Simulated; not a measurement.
**The 1T-ZrS2 monolayer between two gates**

Aim: charge, voltage and capacitance of the 1T-ZrS2 monolayer in a field-effect set-up.

Method: plane-wave DFT, PBE-D3(BJ), built-in PAW, in the first sound run; inputs show where later runs differ.

### Step 1. The starting structure

The cell holds 3 atoms: 2 S and 1 Zr. Cell: a = 3.680 Å, b = 3.680 Å, c = 37.351 Å, α = 90.0°, β = 90.0°, γ = 120.0°. Vacuum lies along c.

### Step 2. Relaxing the slab

The starting cell is a guess, so the in-plane lattice and the atoms are relaxed first, with the slab cut off from its images along the normal.

input.yaml reads:

```yaml
crystal:
  lattice:
    - [3.68, 0.0, 0.0]
    - [-1.84, 3.1869734859, 0.0]
    - [0.0, 0.0, 37.3508041319]
  atoms:
    - { symbol: S, position: [0.6666666667, 0.3333333333, 0.4578214686] }
    - { symbol: Zr, position: [0.0, 0.0, 0.5] }
    - { symbol: S, position: [0.3333333333, 0.6666666667, 0.5421785314] }
  periodic: [true, true, false]
kpoints:
  mp_grid: { grid: [12, 12, 1] }
hamiltonian:
  xc: pbe
  dispersion: d3bj
scf:
  occupations: { method: fermi_dirac, width: 0.05 }
  convergence: { dr2_threshold: 1.0e-09 }
relax:
  f_tol: 0.004
  max_steps: 90
  cell: {}
output:
  write_potential: true
  write_density: true
  volumetric_format: npy
```

Launch:

```console
$ dft run input.yaml --threads 4 --pin off --max-ram 6144MiB --backend cpu --events-out ev --progress --plain --runs-dir out
```

Numbers of over 12 decimals in the logs are rounded to 6 here.

The log of the run:

```text
Warning: relax.cell: scf.convergence.dr2_threshold = 1e-9 eV is looser than the 1.73466907448e-10 eV advised for a relaxation that steers and ends on the stress (1e-10 eV for each atom of the cell: 3, times the square of relax.cell.stress_2d_tol = 0.05 N/m over 13.2 Å (the atoms' height at the walk's start and 5 Å past either face), 3.802e-2 GPa, over a crystal's default 0.05). What an SCF threshold leaves in a stress goes as its square root, and in the free energy as the threshold itself, and one threshold admits the most on a small cell: [figures from the program's tests cut] Set scf.convergence.dr2_threshold to 1.73466907448e-10 eV or tighter. [rest of the remark cut]
Engine: dft, x86_64-unknown-linux-gnu
Pseudopotentials: kind: paw
Pseudopotential: S, paw, valence charge 6, recommended cutoff 420 eV (normal), S.paw
Pseudopotential: Zr, paw, valence charge 12, recommended cutoff 420 eV (normal), Zr.paw
Functional definition: PBE
  parameter kappa = 0.804
  parameter beta = 0.066725
  exchange = pbe_x(kappa = kappa, mu = beta*pi^2/3)
  correlation = pbe_c(beta = beta)
Crystal: 3 atoms, lattice volume = 438.053 Å³
Basis set: ecut = 420 eV, 8561 PW (Γ), exchange–correlation on 50×50×500 points (8 copies of the dense FFT grid, shifted against one another)
Bands: 16, of which v1, the nominal top of the filled ones, is band 12 counted from 1 (11 counted from 0)
Symmetry: 12 space group operations
Space group: P-3m1 (ITA 164), of the structure as read, at distance tolerance 7.6e-5 Å
k-points: 19 of 144
Non-local potential: S, projectors of the file, l = 0: 2, l = 1: 2, l = 2: 2
Non-local potential: Zr, projectors of the file, l = 0: 3, l = 1: 2, l = 2: 2, l = 3: 2
PAW form: soft (Blöchl's): semilocal exchange-correlation on the pseudo side does not see the compensation charge
PAW one-centre angular grid: S, 110 points (default); XC on 64 Gauss nodes
PAW one-centre angular grid: Zr, 590 points (default); XC on 64 Gauss nodes
Initial density: superposition of atomic densities (neutral atoms: chi_scale 0, normalization atom), corrected by the library's trained network
Initial wavefunctions: pseudopotential atomic-orbital guess
Functional: x = pbe(κ = 0.804, μ = 0.219515), c = pbe(β = 0.066725)
SCF iter   1: F=—  HF=-5993.186078 eV  |F-HF|=—  |Δ(HF+E_count)|=         —  Δρ=4.86e-4  dr2=2.51e-3  ethr=1.77e-3  ⟨swp⟩=11.7  Hψ=2600  notcnv=0
preconditioner: auto → Resta (q_TF=auto, 1.681 Å⁻¹)  ε∞=1.9  [insulator: Δε(μ)=0.804 eV  Ē_g=7.369 eV  σ=0.050 eV  W_gap=1.00  n_scr=18 (ndim 8)  ℏωp=7.1 eV  f_vac=0.810  D(μ)=0.00/eV (n_scr^D=0)  ε∞_Penn≈1.9  vacuum switching on, ρ_ref=3.9e-3 e/Å³]
SCF iter   2: F=—  HF=-5993.186153 eV  |F-HF|=—  |Δ(HF+E_count)|=   7.54e-5  Δρ=2.78e-4  dr2=5.80e-4  ethr=1.05e-5  ⟨swp⟩=3.6  Hψ=863  notcnv=0
SCF iter   3: F=—  HF=-5993.186735 eV  |F-HF|=—  |Δ(HF+E_count)|=   5.81e-4  Δρ=1.61e-4  dr2=3.64e-4  ethr=2.42e-6  ⟨swp⟩=2.7  Hψ=525  notcnv=0
SCF iter   4: F=—  HF=-5993.187035 eV  |F-HF|=—  |Δ(HF+E_count)|=   3.01e-4  Δρ=5.27e-5  dr2=3.10e-5  ethr=1.52e-6  ⟨swp⟩=2.4  Hψ=441  notcnv=0
SCF iter   5: F=—  HF=-5993.187078 eV  |F-HF|=—  |Δ(HF+E_count)|=   4.23e-5  Δρ=1.54e-5  dr2=1.42e-6  ethr=1.29e-7  ⟨swp⟩=2.8  Hψ=558  notcnv=0
SCF iter   6: F=—  HF=-5993.187046 eV  |F-HF|=—  |Δ(HF+E_count)|=   3.19e-5  Δρ=3.25e-6  dr2=7.44e-8  ethr=5.93e-9  ⟨swp⟩=3.1  Hψ=602  notcnv=0
SCF iter   7: F=—  HF=-5993.187046 eV  |F-HF|=—  |Δ(HF+E_count)|=   1.33e-7  Δρ=7.02e-7  dr2=2.39e-9  ethr=3.10e-10  ⟨swp⟩=2.9  Hψ=576  notcnv=0
SCF iter   8: F=-5993.187046 eV  HF=-5993.187046 eV  |F-HF|=1.42e-10  |Δ(HF+E_count)|=   4.48e-9  Δρ=7.51e-8  dr2=2.75e-11  ethr=4.17e-12  ⟨swp⟩=12.1  Hψ=2502  notcnv=0
SCF 1 converged in 8 iterations: F = -5993.187046 eV  dr2 = 2.75e-11
  greatest PAW one-centre occupation: 0.995 electrons in one spin orbital (limit 2), on the Zr atom at site 1 (counted from 0), in its partial waves of l = 0
relax step   1: F+E_penalty+E_count = -5993.18704595 eV  Δ(F+E_penalty+E_count) = +0.000e0 eV  max|allowed force component| = 1.357e0 eV/Å  Δτ_max = 0.0000 Å  P = -3.601 N/m  Ω = 438.053 Å³  fix = [c, alpha, beta]  reactions: c +0.000 N/m  (8 SCF iters, accepted)
Crystal: 3 atoms, lattice volume = 434.444 Å³
Basis set: ecut = 420 eV, 8441 PW (Γ), exchange–correlation on 50×50×500 points (8 copies of the dense FFT grid, shifted against one another)
Initial density: handed on by an earlier stage of this run
Initial wavefunctions: those handed on with the density
iter 1 solved again at ethr=1.18e-3 eV; its pass at ethr=3.10e-3 eV (dr2=2.83e-1 eV) is discarded
SCF iter   1: F=—  HF=-5993.391363 eV  |F-HF|=—  |Δ(HF+E_count)|=         —  Δρ=4.48e-3  dr2=3.38e-1  ethr=1.18e-3  ⟨swp⟩=1.8  Hψ=3033  notcnv=0
preconditioner: auto → Resta (q_TF=auto, 1.684 Å⁻¹)  ε∞=1.8  [insulator: Δε(μ)=1.263 eV  Ē_g=7.771 eV  σ=0.050 eV  W_gap=1.00  n_scr=20 (ndim 8)  ℏωp=7.1 eV  f_vac=0.820  D(μ)=0.00/eV (n_scr^D=0)  ε∞_Penn≈1.8  vacuum switching on, ρ_ref=4.4e-3 e/Å³]
SCF iter   2: F=—  HF=-5993.336791 eV  |F-HF|=—  |Δ(HF+E_count)|=   5.46e-2  Δρ=2.86e-3  dr2=9.39e-2  ethr=1.18e-3  ⟨swp⟩=3.7  Hψ=670  notcnv=0
SCF iter   3: F=—  HF=-5993.317048 eV  |F-HF|=—  |Δ(HF+E_count)|=   1.97e-2  Δρ=8.79e-4  dr2=3.32e-3  ethr=3.91e-4  ⟨swp⟩=2.8  Hψ=617  notcnv=0
SCF iter   4: F=—  HF=-5993.316478 eV  |F-HF|=—  |Δ(HF+E_count)|=   5.70e-4  Δρ=2.55e-4  dr2=2.18e-4  ethr=1.38e-5  ⟨swp⟩=3.2  Hψ=642  notcnv=0
SCF iter   5: F=—  HF=-5993.316497 eV  |F-HF|=—  |Δ(HF+E_count)|=   1.91e-5  Δρ=5.36e-5  dr2=1.67e-5  ethr=9.07e-7  ⟨swp⟩=2.9  Hψ=611  notcnv=0
SCF iter   6: F=—  HF=-5993.316538 eV  |F-HF|=—  |Δ(HF+E_count)|=   4.06e-5  Δρ=1.43e-5  dr2=1.17e-6  ethr=6.95e-8  ⟨swp⟩=3.5  Hψ=662  notcnv=0
SCF iter   7: F=—  HF=-5993.316508 eV  |F-HF|=—  |Δ(HF+E_count)|=   2.99e-5  Δρ=2.77e-6  dr2=3.29e-8  ethr=4.89e-9  ⟨swp⟩=3.3  Hψ=644  notcnv=0
SCF iter   8: F=-5993.316508 eV  HF=-5993.316508 eV  |F-HF|=2.67e-10  |Δ(HF+E_count)|=   2.58e-8  Δρ=3.97e-7  dr2=6.24e-10  ethr=4.17e-12  ⟨swp⟩=10.3  Hψ=2776  notcnv=0
SCF 2 converged in 8 iterations: F = -5993.316508 eV  dr2 = 6.24e-10
relax step   2: F+E_penalty+E_count = -5993.31650810 eV  Δ(F+E_penalty+E_count) = -1.295e-1 eV  max|allowed force component| = 8.165e-1 eV/Å  Δτ_max = 0.1950 Å  P = +1.652 N/m  Ω = 434.444 Å³  energy of the carried Pulay correction = +4.787e-5 eV  fix = [c, alpha, beta]  reactions: c +0.000 N/m  (8 SCF iters, accepted)
Crystal: 3 atoms, lattice volume = 433.782 Å³
Basis set: ecut = 420 eV, 8417 PW (Γ), exchange–correlation on 50×50×500 points (8 copies of the dense FFT grid, shifted against one another)
iter 1 solved again at ethr=2.39e-4 eV; its pass at ethr=3.10e-3 eV (dr2=5.73e-2 eV) is discarded
SCF iter   1: F=—  HF=-5993.384778 eV  |F-HF|=—  |Δ(HF+E_count)|=         —  Δρ=1.80e-3  dr2=5.37e-2  ethr=2.39e-4  ⟨swp⟩=2.2  Hψ=2711  notcnv=0
preconditioner: auto → Resta (q_TF=auto, 1.684 Å⁻¹)  ε∞=1.8  [insulator: Δε(μ)=1.196 eV  Ē_g=7.796 eV  σ=0.050 eV  W_gap=1.00  n_scr=20 (ndim 8)  ℏωp=7.1 eV  f_vac=0.813  D(μ)=0.00/eV (n_scr^D=0)  ε∞_Penn≈1.8  vacuum switching on, ρ_ref=4.4e-3 e/Å³]
SCF iter   2: F=—  HF=-5993.377963 eV  |F-HF|=—  |Δ(HF+E_count)|=   6.82e-3  Δρ=1.29e-3  dr2=2.17e-2  ethr=2.24e-4  ⟨swp⟩=3.2  Hψ=601  notcnv=0
SCF iter   3: F=—  HF=-5993.373831 eV  |F-HF|=—  |Δ(HF+E_count)|=   4.13e-3  Δρ=3.76e-4  dr2=6.53e-4  ethr=9.05e-5  ⟨swp⟩=2.7  Hψ=559  notcnv=0
SCF iter   4: F=—  HF=-5993.373725 eV  |F-HF|=—  |Δ(HF+E_count)|=   1.05e-4  Δρ=1.00e-4  dr2=3.81e-5  ethr=2.72e-6  ⟨swp⟩=3.2  Hψ=610  notcnv=0
SCF iter   5: F=—  HF=-5993.373744 eV  |F-HF|=—  |Δ(HF+E_count)|=   1.82e-5  Δρ=2.08e-5  dr2=1.93e-6  ethr=1.59e-7  ⟨swp⟩=3.4  Hψ=660  notcnv=0
SCF iter   6: F=—  HF=-5993.373713 eV  |F-HF|=—  |Δ(HF+E_count)|=   3.10e-5  Δρ=5.12e-6  dr2=1.58e-7  ethr=8.03e-9  ⟨swp⟩=3.2  Hψ=612  notcnv=0
SCF iter   7: F=—  HF=-5993.373713 eV  |F-HF|=—  |Δ(HF+E_count)|=   9.09e-9  Δρ=1.23e-6  dr2=5.65e-9  ethr=6.58e-10  ⟨swp⟩=3.1  Hψ=619  notcnv=0
SCF iter   8: F=-5993.373713 eV  HF=-5993.373713 eV  |F-HF|=1.04e-10  |Δ(HF+E_count)|=   3.89e-9  Δρ=2.56e-7  dr2=4.57e-10  ethr=4.17e-12  ⟨swp⟩=12.3  Hψ=2459  notcnv=0
SCF 3 converged in 8 iterations: F = -5993.373713 eV  dr2 = 4.57e-10
relax step   3: F+E_penalty+E_count = -5993.37371263 eV  Δ(F+E_penalty+E_count) = -5.720e-2 eV  max|allowed force component| = 5.557e-2 eV/Å  Δτ_max = 0.0769 Å  P = -0.478 N/m  Ω = 433.782 Å³  energy of the carried Pulay correction = +5.670e-5 eV  fix = [c, alpha, beta]  reactions: c -0.000 N/m  (8 SCF iters, accepted)
[...]
relax step   4: F+E_penalty+E_count = -5993.37486541 eV  Δ(F+E_penalty+E_count) = -1.153e-3 eV  max|allowed force component| = 5.882e-3 eV/Å  Δτ_max = 0.0001 Å  P = -0.132 N/m  Ω = 431.599 Å³  energy of the carried Pulay correction = +8.590e-5 eV  fix = [c, alpha, beta]  reactions: c -0.000 N/m  (7 SCF iters, accepted)
[...]
relax step   5: F+E_penalty+E_count = -5993.37499142 eV  Δ(F+E_penalty+E_count) = -1.260e-4 eV  max|allowed force component| = 8.283e-4 eV/Å  Δτ_max = 0.0016 Å  P = +0.002 N/m  Ω = 430.504 Å³  energy of the carried Pulay correction = +1.006e-4 eV  fix = [c, alpha, beta]  reactions: c +0.000 N/m  (6 SCF iters, accepted)
Initial wavefunctions: pseudopotential atomic-orbital guess (no wavefunctions were taken with the density)
iter 1 solved again at ethr=5.99e-8 eV; its pass at ethr=3.10e-3 eV (dr2=1.44e-5 eV) is discarded
SCF iter   1: F=—  HF=-5993.374880 eV  |F-HF|=—  |Δ(HF+E_count)|=         —  Δρ=6.31e-6  dr2=2.07e-8  ethr=5.99e-8  ⟨swp⟩=6.1  Hψ=4251  notcnv=0
preconditioner: auto → Resta (q_TF=auto, 1.686 Å⁻¹)  ε∞=1.8  [insulator: Δε(μ)=1.104 eV  Ē_g=7.767 eV  σ=0.050 eV  W_gap=1.00  n_scr=20 (ndim 8)  ℏωp=7.2 eV  f_vac=0.814  D(μ)=0.00/eV (n_scr^D=0)  ε∞_Penn≈1.8  vacuum switching on, ρ_ref=4.4e-3 e/Å³]
SCF iter   2: F=—  HF=-5993.374875 eV  |F-HF|=—  |Δ(HF+E_count)|=   5.09e-6  Δρ=3.15e-6  dr2=5.07e-9  ethr=8.61e-11  ⟨swp⟩=4.3  Hψ=898  notcnv=0
SCF iter   3: F=—  HF=-5993.374875 eV  |F-HF|=—  |Δ(HF+E_count)|=   1.59e-8  Δρ=7.49e-7  dr2=4.20e-9  ethr=2.11e-11  ⟨swp⟩=2.3  Hψ=550  notcnv=0
SCF iter   4: F=-5993.374875 eV  HF=-5993.374875 eV  |F-HF|=3.27e-11  |Δ(HF+E_count)|=  4.79e-10  Δρ=2.11e-7  dr2=1.17e-10  ethr=4.17e-12  ⟨swp⟩=13.2  Hψ=2938  notcnv=0
SCF 6 converged in 4 iterations: F = -5993.374875 eV  dr2 = 1.17e-10
relax step   6: F+E_penalty+E_count = -5993.37487533 eV  Δ(F+E_penalty+E_count) = +1.161e-4 eV  max|allowed force component| = 9.051e-4 eV/Å  Δτ_max = 0.0000 Å  P = +0.002 N/m  Ω = 430.504 Å³  fix = [c, alpha, beta]  reactions: c +0.000 N/m  stress off target by 2.35e-3 N/m on what of the cell is left free  SCF on the basis re-selected at this cell (its energy is not comparable with the rows above)  (4 SCF iters)
basis re-selected at this cell: Δ(F+E_penalty+E_count) = +1.161e-4 eV, ΔP = +0.001 N/m vs the last step (what re-selecting the basis moved, of the pressure what is left beyond the Pulay correction that the steps carried, after the strain that the cell walked since its last selection, with what the two solves' SCF thresholds leave and, on support functions, any second-order correction that the steps lacked; it is no m [...]
SCF converged after 4 iterations
Free energy (F): -5993.374875 eV
Harris-Foulkes:  -5993.374875 eV  (|F-HF|=3.27e-11)
Internal energy: -5993.374874 eV  (E = F + TS)
E sigma→0 (E₀):  -5993.374875 eV
Entropy (-TS):   -0.000001 eV (-0.000 meV/atom)
Fermi energy:    -5.874729 eV
--- Per-component energies (eV) ---
  E_band       = -485.137480
  E_kinetic    = 546.671417
  E_local      = -37127.014086  (includes V_loc(G=0)·N_el)
  E_nonlocal   = 134.566402
  E_hartree    = 18208.336572
  E_xc         = -356.797244
  E_vxc        = -366.834831  (∫ρ·V_xc dr)
  E_paw        = -4153.830758  (= ΣΔE_a)
  E_vpaw       = -89.198760  (= ΣTr[D̂ρ^β])
  E_aug_tail   = 0.000027  (compensation charges beyond the density's cutoff)
  E_ewald      = 16755.429536
  E_disp       = -0.736741  (pairwise vdW)
  E_smearing   = -0.000001  (= −TS)
  E_closure    = 0.000000  (closes the sum)
  Σ components = -5993.374875   (vs F -5993.374875, Δ=0.00e0)
--- Forces (eV/Å), atoms counted from 1 ---
  atom   1  S      0.00000000     0.00000000    -0.00090511
  atom   2  Zr    -0.00000000     0.00000000     0.00000000
  atom   3  S      0.00000000    -0.00000000     0.00090511
  max |Σ_I F_I| component: 7.89e-31 eV/Å
--- 2D stress c σ (N/m, compression-positive) ---
        0.002345      -0.000000      -0.000000
        0.000000       0.002345       0.000000
       -0.000000       0.000000       0.000000
  P = ½ c Tr σ = 0.0023 N/m
--- Band table (eV; the first three rows and the last of 19) ---
  k-point 0: bands = [... 8 lower, -9.0194, -7.2882, -6.4033, -6.4033, -4.7209, -4.7209, -3.8299, -1.1777]
  k-point 1: bands = [... 8 lower, -8.9764, -7.1160, -6.8758, -6.6087, -4.6525, -4.4702, -3.7290, -1.5365]
  k-point 2: bands = [... 8 lower, -8.8717, -7.8118, -6.9770, -6.8639, -4.7212, -3.9827, -3.4651, -1.9137]
  k-point 18: bands = [... 8 lower, -9.5156, -8.2463, -8.2463, -7.9885, -3.9621, -3.2334, -3.2334, -1.0531]
  the weakly bound empty levels are not read free of the cell's end (no_gap_told)
--- Relaxed structure (5 steps of the walk, 5 accepted, 1 SCFs on fresh bases) ---
  F+E_penalty+E_count = -5993.37487533 eV   max|allowed force component| = 9.051e-4 eV/Å   (the final SCF, on the basis selected at the relaxed cell)
  cell:  # Å, volume = 430.5041 Å³
    - [3.648156, 0, 0]
    - [-1.824078, 3.159395, 0]
    - [0, 0, 37.3508041319]
  atoms:
    - { symbol: S, position: [0.666667, 0.333333, 0.460945] }
    - { symbol: Zr, position: [0, 0, 0.5] }
    - { symbol: S, position: [0.333333, 0.666667, 0.539055] }
```

Elapsed: 12 s, on 4 threads of Intel Xeon Platinum 8488C (Sapphire Rapids), shared host; peak memory 0.8 GiB.

The steps of the relaxation:

| step | energy less that of the first step (eV) | largest force component (eV/Å) | volume (Å³) |
| --- | --- | --- | --- |
| 1 | 0.0000 | 1.3574 | 438.05 |
| 2 | -0.1295 | 0.8165 | 434.44 |
| 3 | -0.1867 | 0.0556 | 433.78 |
| 4 | -0.1878 | 0.0059 | 431.60 |
| 5 | -0.1879 | 0.0008 | 430.50 |
| 6* | -0.1878 | 0.0009 | 430.50 |

Relaxation steps marked * repeat the geometry before them on a plane-wave basis chosen anew for their cell, so energy and pressure can jump there.

The run keeps the 12 symmetry operations that it works with, so distortions that break them were not tested.

```csv
cell as run,before,after,change
a (Å),3.680,3.648,-0.9 %
b (Å),3.680,3.648,-0.9 %
```

The atoms that moved most (Å, along periodic axes as changes of fractional coordinates times the final cell, across vacuum about the mean position):

| atom | dx | dy | dz | length |
| --- | --- | --- | --- | --- |
| S1 | 0.000 | 0.000 | 0.117 | 0.117 |
| S3 | 0.000 | 0.000 | -0.117 | 0.117 |

Final coordinates:

```xyz
3
Lattice="3.6482 0.0000 0.0000 -1.8241 3.1594 0.0000 0.0000 0.0000 37.3508" Properties=species:S:1:pos:R:3
S     1.8241    1.0531   17.2167
Zr    0.0000    0.0000   18.6754
S     0.0000    2.1063   20.1341
```

The lattice constant a goes from 3.680 to 3.648 Å.

(Part 1 of 4 ends here.)

[Logs are printed without paths, hosts, clocks, repeated set-up lines and the standing remarks that a program may print on its own settings, such as how far it seeks lower states.]

[Hosts, paths, dates, database ids (printed as entryN), source tags and the programs' standing remarks are cut or masked in the printed files.]

[Maps of the electrostatic potential energy from the program leave out the sawtooth potential of an applied field or a dipole correction, so their vacuum need not be flat; planar profiles and work functions include it.]
